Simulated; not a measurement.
**Stretching the linear La chain, moments started antiparallel**

Wanted: energy, moment and open channels of the linear La chain, moments started antiparallel from 12 % compression to 30 % stretch.

Calculated with an electronic-structure code; DFT PBE, plane waves, PAW; relaxation of a chain's period, in the first sound run; inputs show where later runs differ.

**1. The structure**

The cell holds 2 atoms: 2 La. Its edges and angles: a = 7.500 Å, b = 7.500 Å, c = 7.866 Å, α = 90.0°, β = 90.0°, γ = 90.0°. Vacuum lies along a and b. The structure's axis is c.

As a file:

```cif
data_structure
_symmetry_space_group_name_H-M 'P 1'
_symmetry_Int_Tables_number 1
_cell_length_a 7.5000
_cell_length_b 7.5000
_cell_length_c 7.8660
_cell_angle_alpha 90.000
_cell_angle_beta 90.000
_cell_angle_gamma 90.000
_cell_volume 442.46
loop_
_atom_site_label
_atom_site_type_symbol
_atom_site_fract_x
_atom_site_fract_y
_atom_site_fract_z
_atom_site_occupancy
La1 La 0.50000 0.50000 0.00000 1
La2 La 0.50000 0.50000 0.50000 1
```

**2. Relaxation of atoms and period**

Band widths follow the bond lengths, so the chain is relaxed first. The atoms and the third cell vector are free; the box across stays fixed as vacuum. Moments are seeded so that a magnetic state can form if it lies lower. A Fermi-Dirac smearing is set since the result may be a metal. The pressure printed is a third of the stress's trace over the whole box, vacuum included; only the stress along the axis is relaxed.

input.yaml

```yaml
crystal:
  lattice:
    - [7.5, 0.0, 0.0]
    - [0.0, 7.5, 0.0]
    - [0.0, 0.0, 7.866]
  atoms:
    - { symbol: La, position: [0.5, 0.5, 0.0], spin: 1.0 }
    - { symbol: La, position: [0.5, 0.5, 0.5], spin: -1.0 }
magnetization:
  spin_polarized: true
kpoints:
  mp_grid: { grid: [1, 1, 11] }
scf:
  occupations: { method: fermi_dirac, width: 0.05 }
hamiltonian:
  xc: pbe
relax:
  cell: { fix: [a, b, alpha, beta, gamma] }
  max_steps: 60
```

Command:

```console
$ dft run input.yaml --threads 4 --pin off --max-ram 8192MiB --backend cpu --events-out ev --progress --plain --runs-dir out
```

Numbers of over 12 decimals in the logs are rounded to 6 here.

What it wrote:

```text
Engine: dft, aarch64-unknown-linux-gnu
Pseudopotentials: kind: paw
Pseudopotential: La, paw, valence charge 11, recommended cutoff 420 eV (normal), La.paw
Functional definition: PBE
  parameter kappa = 0.804
  parameter beta = 0.066725
  exchange = pbe_x(kappa = kappa, mu = beta*pi^2/3)
  correlation = pbe_c(beta = beta)
Crystal: 2 atoms, lattice volume = 442.462 Å³
Basis set: ecut = 420 eV, 8627 PW (Γ), exchange–correlation on 108×108×108 points (8 copies of the dense FFT grid, shifted against one another)
Bands: 16, of which v1, the nominal top of the filled ones, is band 11 counted from 1 (10 counted from 0)
Symmetry: 16 space group operations
Space group: P4/mmm (ITA 123), of the structure as read, at distance tolerance 7.6e-5 Å
Magnetic group: BNS 123.348 (UNI 1008), of the structure as read, at distance tolerance 7.6e-5 Å
k-points: 6 of 11
Non-local potential: La, projectors of the file, l = 0: 3, l = 1: 2, l = 2: 2, l = 3: 3
PAW form: soft (Blöchl's): semilocal exchange-correlation on the pseudo side does not see the compensation charge
PAW one-centre angular grid: La, 590 points (default); XC on 64 Gauss nodes
Initial density: superposition of atomic densities (neutral atoms: chi_scale 0, normalization atom)
Starting moments: Σ|m| = 2 μB on 2 of 2 sites
Starting magnetic order: antiferromagnet; a translation exchanges its spin sublattices: spin-degenerate at every k-point
Initial wavefunctions: pseudopotential atomic-orbital guess
Functional: x = pbe(κ = 0.804, μ = 0.219515), c = pbe(β = 0.066725)
SCF iter   1: F=—  HF=-12494.844110 eV  |F-HF|=—  |Δ(HF+E_count)|=         —  Δρ=1.06e-2 (↑1.06e-2 ↓1.06e-2)  dr2=4.97e0  dr2_m=6.28e-2  M=0.000 μB ∫|m|=1.253 μB  β_m=0.30  ethr=3.10e-3  ⟨swp⟩=5.5  Hψ=954  notcnv=0
Mixer restart at iter 1: flushing history
automatic band count: the SCF goes on with 21 bands, as 16 were too few: the levels above may hold too much charge
preconditioner: auto → LDOS  [metal: Δε(μ)=0.012 eV  Ē_g=0.765 eV  σ=0.050 eV  W_gap=0.06  n_scr=28 (ndim 8)  ℏωp=4.3 eV  f_vac=0.357  D(μ)=29.83/eV (n_scr^D=320)]
spin=Collinear: LDOS preconditioning applied to the charge; magnetization (m = ρ↑ − ρ↓) channel mixes plain (no charge-response kernel on spin).
SCF iter   2: F=—  HF=-12494.576349 eV  |F-HF|=—  |Δ(HF+E_count)|=   2.68e-1  Δρ=5.74e-3 (↑5.74e-3 ↓5.74e-3)  dr2=1.80e0  dr2_m=2.72e-2  M=0.000 μB ∫|m|=1.026 μB  β_m=0.50  ethr=3.10e-3  ⟨swp⟩=1.0  Hψ=174  notcnv=0
SCF iter   3: F=—  HF=-12494.672159 eV  |F-HF|=—  |Δ(HF+E_count)|=   9.58e-2  Δρ=1.87e-2 (↑1.87e-2 ↓1.87e-2)  dr2=5.62e0  dr2_m=3.67e-1  M=0.000 μB ∫|m|=1.440 μB  β_m=0.29  ethr=3.10e-3  ⟨swp⟩=5.3  Hψ=1011  notcnv=0  recentre
automatic band count: the SCF goes on with 31 bands, as 21 were too few: the levels above may hold too much charge
SCF iter   4: F=—  HF=-12494.526728 eV  |F-HF|=—  |Δ(HF+E_count)|=   1.45e-1  Δρ=3.37e-3 (↑3.37e-3 ↓3.37e-3)  dr2=3.75e-1  dr2_m=2.30e-2  M=0.000 μB ∫|m|=0.755 μB  β_m=0.32  ethr=3.10e-3  ⟨swp⟩=2.0  Hψ=259  notcnv=0
SCF iter   5: F=—  HF=-12494.505503 eV  |F-HF|=—  |Δ(HF+E_count)|=   2.12e-2  Δρ=2.26e-3 (↑2.26e-3 ↓2.26e-3)  dr2=3.21e-2  dr2_m=1.48e-2  M=0.000 μB ∫|m|=0.532 μB  β_m=0.66  ethr=1.70e-3  ⟨swp⟩=2.0  Hψ=303  notcnv=0
SCF iter   6: F=—  HF=-12494.517901 eV  |F-HF|=—  |Δ(HF+E_count)|=         —  Δρ=7.85e-4 (↑7.85e-4 ↓7.85e-4)  dr2=5.57e-3  dr2_m=1.69e-3  M=0.000 μB ∫|m|=0.302 μB  β_m=0.66  ethr=1.46e-4  ⟨swp⟩=2.7  Hψ=372  notcnv=0
Mixer restart at iter 6: flushing history
SCF iter   7: F=—  HF=-12494.520582 eV  |F-HF|=—  |Δ(HF+E_count)|=   2.68e-3  Δρ=8.72e-4 (↑8.72e-4 ↓8.72e-4)  dr2=5.25e-3  dr2_m=1.82e-3  M=0.000 μB ∫|m|=0.227 μB  β_m=0.83  ethr=2.53e-5  ⟨swp⟩=2.0  Hψ=320  notcnv=0
SCF iter   8: F=—  HF=-12494.523190 eV  |F-HF|=—  |Δ(HF+E_count)|=   2.61e-3  Δρ=1.34e-3 (↑1.34e-3 ↓1.34e-3)  dr2=3.35e-2  dr2_m=1.31e-4  M=0.000 μB ∫|m|=0.206 μB  β_m=0.27  ethr=2.39e-5  ⟨swp⟩=3.0  Hψ=361  notcnv=0  recentre
SCF iter   9: F=—  HF=-12494.521393 eV  |F-HF|=—  |Δ(HF+E_count)|=   1.80e-3  Δρ=3.63e-4 (↑3.63e-4 ↓3.63e-4)  dr2=5.31e-4  dr2_m=4.57e-4  M=0.000 μB ∫|m|=0.183 μB  β_m=0.66  ethr=2.39e-5  ⟨swp⟩=2.5  Hψ=272  notcnv=0
SCF iter  10: F=—  HF=-12494.522474 eV  |F-HF|=—  |Δ(HF+E_count)|=   1.08e-3  Δρ=2.86e-4 (↑2.86e-4 ↓2.86e-4)  dr2=1.55e-3  dr2_m=1.63e-5  M=0.000 μB ∫|m|=0.097 μB  β_m=0.52  ethr=2.42e-6  ⟨swp⟩=2.8  Hψ=334  notcnv=0
SCF iter  11: F=—  HF=-12494.522487 eV  |F-HF|=—  |Δ(HF+E_count)|=   1.35e-5  Δρ=1.28e-4 (↑1.28e-4 ↓1.28e-4)  dr2=3.00e-4  dr2_m=2.33e-6  M=0.000 μB ∫|m|=0.058 μB  β_m=0.76  ethr=2.42e-6  ⟨swp⟩=2.0  Hψ=209  notcnv=0
SCF iter  12: F=—  HF=-12494.522506 eV  |F-HF|=—  |Δ(HF+E_count)|=   1.81e-5  Δρ=1.88e-5 (↑1.88e-5 ↓1.88e-5)  dr2=4.47e-7  dr2_m=1.31e-6  M=0.000 μB ∫|m|=0.042 μB  β_m=0.88  ethr=1.37e-6  ⟨swp⟩=1.5  Hψ=190  notcnv=0
SCF iter  13: F=—  HF=-12494.522551 eV  |F-HF|=—  |Δ(HF+E_count)|=   4.55e-5  Δρ=1.54e-5 (↑1.54e-5 ↓1.54e-5)  dr2=1.59e-6  dr2_m=6.71e-7  M=0.000 μB ∫|m|=0.030 μB  β_m=0.88  ethr=2.03e-9  ⟨swp⟩=3.0  Hψ=431  notcnv=0
SCF iter  14: F=—  HF=-12494.522571 eV  |F-HF|=—  |Δ(HF+E_count)|=   1.96e-5  Δρ=2.07e-5 (↑2.07e-5 ↓2.07e-5)  dr2=5.99e-6  dr2_m=4.27e-7  M=0.000 μB ∫|m|=0.016 μB  β_m=0.79  ethr=2.03e-9  ⟨swp⟩=3.7  Hψ=446  notcnv=0  recentre
SCF iter  15: F=—  HF=-12494.522576 eV  |F-HF|=—  |Δ(HF+E_count)|=   5.18e-6  Δρ=7.01e-6 (↑7.01e-6 ↓7.01e-6)  dr2=5.53e-7  dr2_m=1.34e-7  M=0.000 μB ∫|m|=0.003 μB  β_m=0.90  ethr=2.03e-9  ⟨swp⟩=3.0  Hψ=359  notcnv=0
SCF iter  16: F=—  HF=-12494.522576 eV  |F-HF|=—  |Δ(HF+E_count)|=   2.23e-7  Δρ=3.76e-6 (↑3.76e-6 ↓3.76e-6)  dr2=6.77e-8  dr2_m=4.14e-8  M=0.000 μB ∫|m|=0.001 μB  β_m=0.95  ethr=2.03e-9  ⟨swp⟩=2.0  Hψ=279  notcnv=0
SCF iter  17: F=—  HF=-12494.522576 eV  |F-HF|=—  |Δ(HF+E_count)|=   1.26e-8  Δρ=7.45e-7 (↑7.45e-7 ↓7.45e-7)  dr2=1.34e-9  dr2_m=1.85e-9  M=0.000 μB ∫|m|=0.001 μB  β_m=0.95  ethr=3.08e-10  ⟨swp⟩=3.0  Hψ=346  notcnv=0
SCF iter  18: F=—  HF=-12494.522576 eV  |F-HF|=—  |Δ(HF+E_count)|=   3.64e-8  Δρ=1.79e-7 (↑1.79e-7 ↓1.79e-7)  dr2=1.61e-10  dr2_m=1.00e-10  M=0.000 μB ∫|m|=0.000 μB  β_m=0.97  ethr=6.11e-12  ⟨swp⟩=3.2  Hψ=381  notcnv=0
SCF iter  19: F=-12494.522576 eV  HF=-12494.522576 eV  |F-HF|=2.18e-11  |Δ(HF+E_count)|=   3.22e-9  Δρ=5.54e-8 (↑5.54e-8 ↓5.54e-8)  dr2=3.57e-11  dr2_m=5.69e-12  M=0.000 μB ∫|m|=0.000 μB  ethr=1.00e-12  ⟨swp⟩=1.5  Hψ=627  notcnv=0
[...]
relax step   5: F+E_penalty+E_count = -12495.84819937 eV  Δ(F+E_penalty+E_count) = -2.985e-1 eV  max|allowed force component| = 0.000e0 eV/Å  Δτ_max = 0.0000 Å  P = -1.005 GPa  Ω = 358.477 Å³  energy of the carried Pulay correction = +2.790e-4 eV  fix = [a, b, alpha, beta, gamma]  reactions: a -0.621, b -0.621 GPa  (9 SCF iters, dr2 threshold 2.00e-7 eV, accepted)
[...]
relax step   6: F+E_penalty+E_count = -12496.01001414 eV  Δ(F+E_penalty+E_count) = -1.618e-1 eV  max|allowed force component| = 0.000e0 eV/Å  Δτ_max = 0.0000 Å  P = -0.551 GPa  Ω = 336.354 Å³  energy of the carried Pulay correction = +3.641e-4 eV  fix = [a, b, alpha, beta, gamma]  reactions: a -0.671, b -0.671 GPa  (10 SCF iters, dr2 threshold 2.00e-7 eV, accepted)
[...]
relax step   7: F+E_penalty+E_count = -12496.01234627 eV  Δ(F+E_penalty+E_count) = -2.332e-3 eV  max|allowed force component| = 0.000e0 eV/Å  Δτ_max = 0.0000 Å  P = -0.411 GPa  Ω = 332.404 Å³  energy of the carried Pulay correction = +3.798e-4 eV  fix = [a, b, alpha, beta, gamma]  reactions: a -0.681, b -0.681 GPa  (7 SCF iters, dr2 threshold 2.00e-7 eV, accepted)
[...]
relax step   8: F+E_penalty+E_count = -12496.01279955 eV  Δ(F+E_penalty+E_count) = -4.533e-4 eV  max|allowed force component| = 0.000e0 eV/Å  Δτ_max = 0.0000 Å  P = -0.448 GPa  Ω = 333.436 Å³  energy of the carried Pulay correction = +3.757e-4 eV  fix = [a, b, alpha, beta, gamma]  reactions: a -0.678, b -0.678 GPa  (7 SCF iters, dr2 threshold 4.26e-8 eV, accepted)
Basis set: ecut = 420 eV, 6523 PW (Γ), exchange–correlation on 108×108×80 points (8 copies of the dense FFT grid, shifted against one another)
Initial wavefunctions: pseudopotential atomic-orbital guess (no wavefunctions were taken with the density)
iter 1 solved again at ethr=4.06e-7 eV; its pass at ethr=3.10e-3 eV (dr2=8.93e-5 eV) is discarded
SCF iter   1: F=—  HF=-12496.012214 eV  |F-HF|=—  |Δ(HF+E_count)|=         —  Δρ=2.69e-5 (↑2.69e-5 ↓2.69e-5)  dr2=1.22e-6  dr2_m=8.00e-12  M=0.000 μB ∫|m|=0.000 μB  β_m=0.65  ethr=4.06e-7  ⟨swp⟩=3.5  Hψ=1183  notcnv=0
preconditioner: auto → Resta (q_TF=auto, 1.734 Å⁻¹)  ε∞=7.6  [insulator: Δε(μ)=0.238 eV  Ē_g=1.944 eV  σ=0.050 eV  W_gap=0.67  n_scr=30 (ndim 8)  ℏωp=5.0 eV  f_vac=0.356  D(μ)=3.44/eV (n_scr^D=18)  ε∞_Penn≈7.6]
spin=Collinear: Resta preconditioning applied to the charge; magnetization (m = ρ↑ − ρ↓) channel mixes plain (no charge-response kernel on spin).
SCF iter   2: F=—  HF=-12496.012092 eV  |F-HF|=—  |Δ(HF+E_count)|=   1.23e-4  Δρ=9.99e-6 (↑9.99e-6 ↓9.99e-6)  dr2=1.49e-7  dr2_m=5.47e-12  M=0.000 μB ∫|m|=0.000 μB  β_m=0.65  ethr=5.53e-9  ⟨swp⟩=2.8  Hψ=264  notcnv=0
SCF iter   3: F=—  HF=-12496.012093 eV  |F-HF|=—  |Δ(HF+E_count)|=   1.16e-6  Δρ=1.07e-6 (↑1.07e-6 ↓1.07e-6)  dr2=1.54e-8  dr2_m=4.45e-13  M=0.000 μB ∫|m|=0.000 μB  β_m=0.82  ethr=6.78e-10  ⟨swp⟩=2.0  Hψ=253  notcnv=0
SCF iter   4: F=—  HF=-12496.012093 eV  |F-HF|=—  |Δ(HF+E_count)|=   3.07e-8  Δρ=2.95e-7 (↑2.95e-7 ↓2.95e-7)  dr2=2.73e-9  dr2_m=1.87e-13  M=0.000 μB ∫|m|=0.000 μB  β_m=0.80  ethr=6.98e-11  ⟨swp⟩=2.5  Hψ=234  notcnv=0
SCF iter   5: F=—  HF=-12496.012093 eV  |F-HF|=—  |Δ(HF+E_count)|=   1.24e-9  Δρ=1.15e-7 (↑1.15e-7 ↓1.15e-7)  dr2=4.76e-10  dr2_m=4.08e-14  M=0.000 μB ∫|m|=0.000 μB  β_m=0.90  ethr=1.24e-11  ⟨swp⟩=3.0  Hψ=270  notcnv=0
SCF iter   6: F=—  HF=-12496.012093 eV  |F-HF|=—  |Δ(HF+E_count)|=   2.93e-8  Δρ=4.68e-8 (↑4.68e-8 ↓4.68e-8)  dr2=2.21e-10  dr2_m=6.73e-15  M=0.000 μB ∫|m|=0.000 μB  β_m=0.95  ethr=2.16e-12  ⟨swp⟩=2.0  Hψ=244  notcnv=0
SCF iter   7: F=—  HF=-12496.012093 eV  |F-HF|=—  |Δ(HF+E_count)|=   1.10e-9  Δρ=3.12e-8 (↑3.12e-8 ↓3.12e-8)  dr2=4.09e-11  dr2_m=4.48e-15  M=0.000 μB ∫|m|=0.000 μB  β_m=0.97  ethr=1.01e-12  ⟨swp⟩=3.0  Hψ=223  notcnv=0
SCF iter   8: F=-12496.012093 eV  HF=-12496.012093 eV  |F-HF|=1.82e-12  |Δ(HF+E_count)|=  1.73e-10  Δρ=1.50e-8 (↑1.50e-8 ↓1.50e-8)  dr2=9.16e-12  dr2_m=1.27e-15  M=0.000 μB ∫|m|=0.000 μB  ethr=1.00e-12  ⟨swp⟩=4.5  Hψ=623  notcnv=0
the starting moments were not kept: the SCF closed with an absolute magnetisation of 1.2e-7 μB, where they sum to 2 μB in size (2 sites). That is at most 0.1 of that sum. Measured as dr2_m measures the in/out step, that magnetisation stands 2.2e-16 eV from none, at or under the dr2_threshold of 2.0e-11 eV: it is no larger than a step whose dr2_m would equal this threshold.
SCF 9 converged in 8 iterations: F = -12496.012093 eV  dr2 = 9.16e-12
relax step   9: F+E_penalty+E_count = -12496.01209279 eV  Δ(F+E_penalty+E_count) = +7.068e-4 eV  max|allowed force component| = 0.000e0 eV/Å  Δτ_max = 0.0000 Å  P = -0.447 GPa  Ω = 333.436 Å³  fix = [a, b, alpha, beta, gamma]  reactions: a -0.677, b -0.677 GPa  stress off target by 1.28e-2 GPa on what of the cell is left free  SCF on the basis re-selected at this cell (its energy is not comparable with the rows above)  (8 SCF iters)
basis re-selected at this cell: Δ(F+E_penalty+E_count) = +7.068e-4 eV, ΔP = +0.001 GPa vs the last step (what re-selecting the basis moved, of the pressure what is left beyond the Pulay correction that the steps carried, after the strain that the cell walked since its last selection, with what the two solves' SCF thresholds leave and, on support functions, any second-order correction that the steps lacked; it is no measure of the basis error at this ecutwfc). The dense FFT grid was sized anew with the basis: this SCF ran on 54×54×40 points, the steps before it on 54×54×54, so part of this shift can come from that change (see relax.cell in the input reference). [rest of the remark cut]
SCF converged after 8 iterations
Magnetization: 0.0000 μB (11.0000 up, 11.0000 down)
Absolute magnetization: 0.0000 μB (∫|ρ↑−ρ↓|, with the PAW one-centre terms)
Spin contamination: 0.0000 ħ² per cell (⟨S²⟩ above its minimum at these occupations)
Per-site moments (μB) at R_I (Å): [(3.3766920818854693e-9, 1.222600), (-3.3766920818854693e-9, 1.222600)]
Free energy (F): -12496.012093 eV
Harris-Foulkes:  -12496.012093 eV  (|F-HF|=1.82e-12)
Internal energy: -12495.981505 eV  (E = F + TS)
E sigma→0 (E₀):  -12495.996799 eV
Entropy (-TS):   -0.030587 eV (-15.294 meV/atom)
Fermi energy:    0.115496 eV
--- Per-component energies (eV) ---
  E_band       = -337.611819
  E_kinetic    = 387.277975
  E_local      = -2261.829112  (includes V_loc(G=0)·N_el)
  E_nonlocal   = 190.267192
  E_hartree    = 881.497023
  E_xc         = -275.330369
  E_vxc        = -290.673363  (∫ρ·V_xc dr)
  E_paw        = -10832.281487  (= ΣΔE_a)
  E_vpaw       = -125.648698  (= ΣTr[D̂ρ^β])
  E_aug_tail   = -0.000000  (compensation charges beyond the density's cutoff)
  E_ewald      = -585.582727
  E_smearing   = -0.030587  (= −TS)
  E_closure    = -0.000000  (closes the sum)
  Σ components = -12496.012093   (vs F -12496.012093, Δ=0.00e0)
--- Forces (eV/Å), atoms counted from 1 ---
  atom   1  La     0.00000000     0.00000000     0.00000000
  atom   2  La     0.00000000    -0.00000000     0.00000000
  max |Σ_I F_I| component: 2.21e-29 eV/Å
--- Stress (GPa, compression-positive) ---
       -0.677144       0.000000       0.000000
        0.000000      -0.677144       0.000000
        0.000000       0.000000       0.012813
  P = ⅓ Tr σ = -0.4472 GPa (-4.472 kbar)
--- Relaxed structure (8 steps of the walk, 8 accepted, 1 SCFs on fresh bases) ---
  F+E_penalty+E_count = -12496.01209279 eV   max|allowed force component| = 0.000e0 eV/Å   (the final SCF, on the basis selected at the relaxed cell)
  cell:  # Å, volume = 333.4363 Å³
    - [7.5, 0.0, 0.0]
    - [0.0, 7.5, 0.0]
    - [0.0, 0.0, 5.927757]
  atoms:
    - { symbol: La, position: [0.5, 0.5, 0.0] }
    - { symbol: La, position: [0.5, 0.5, 0.5] }
```

Elapsed: 19 s, on 4 threads of Arm Neoverse V2, shared host; peak memory 0.8 GiB.

The steps of the relaxation:

| step | energy less that of the first step (eV) | largest force component (eV/Å) | pressure (GPa) | volume (Å³) |
| --- | --- | --- | --- | --- |
| 1 | 0.0000 | 0.0000 | -1.24 | 442.46 |
| 2 | -0.3091 | 0.0000 | -1.28 | 423.74 |
| 3 | -0.6798 | 0.0000 | -1.27 | 402.17 |
| 4 | -1.0271 | 0.0000 | -1.21 | 380.60 |
| 5 | -1.3256 | 0.0000 | -1.01 | 358.48 |
| 6 | -1.4874 | 0.0000 | -0.55 | 336.35 |
| 7 | -1.4898 | 0.0000 | -0.41 | 332.40 |
| 8 | -1.4902 | 0.0000 | -0.45 | 333.44 |
| 9* | -1.4895 | 0.0000 | -0.45 | 333.44 |

Relaxation steps marked * repeat the geometry before them on a plane-wave basis chosen anew for their cell, so energy and pressure can jump there.

Forces are held to the 16 operations that the run works with; a distortion that breaks them can't arise in this run.

| cell as run | before | after | change |
| --- | --- | --- | --- |
| c (Å) | 7.866 | 5.928 | -24.6 % |

The relaxed structure:

```xyz
2
Lattice="7.5000 0.0000 0.0000 0.0000 7.5000 0.0000 0.0000 0.0000 5.9278" Properties=species:S:1:pos:R:3
La    3.7500    3.7500    0.0000
La    3.7500    3.7500    2.9639
```

Numbers from this step:

| Item | Value |
| --- | --- |
| energy at zero smearing | -12495.9968 eV |
| cell length along the wire | 5.928 Å |

The cell's length comes to 5.928 Å with no moment. The two atoms stand evenly on a line, so the true period is half of it. That is -25 % against the start, more than a small adjustment.

(Continued in part 2 of 3.)

[Logs are printed without paths, hosts, clocks, repeated set-up lines and the standing remarks that a program may print on its own settings, such as how far it seeks lower states.]

[Hosts, paths, dates, database ids (printed as entryN), source tags and the programs' standing remarks are cut or masked in the printed files.]
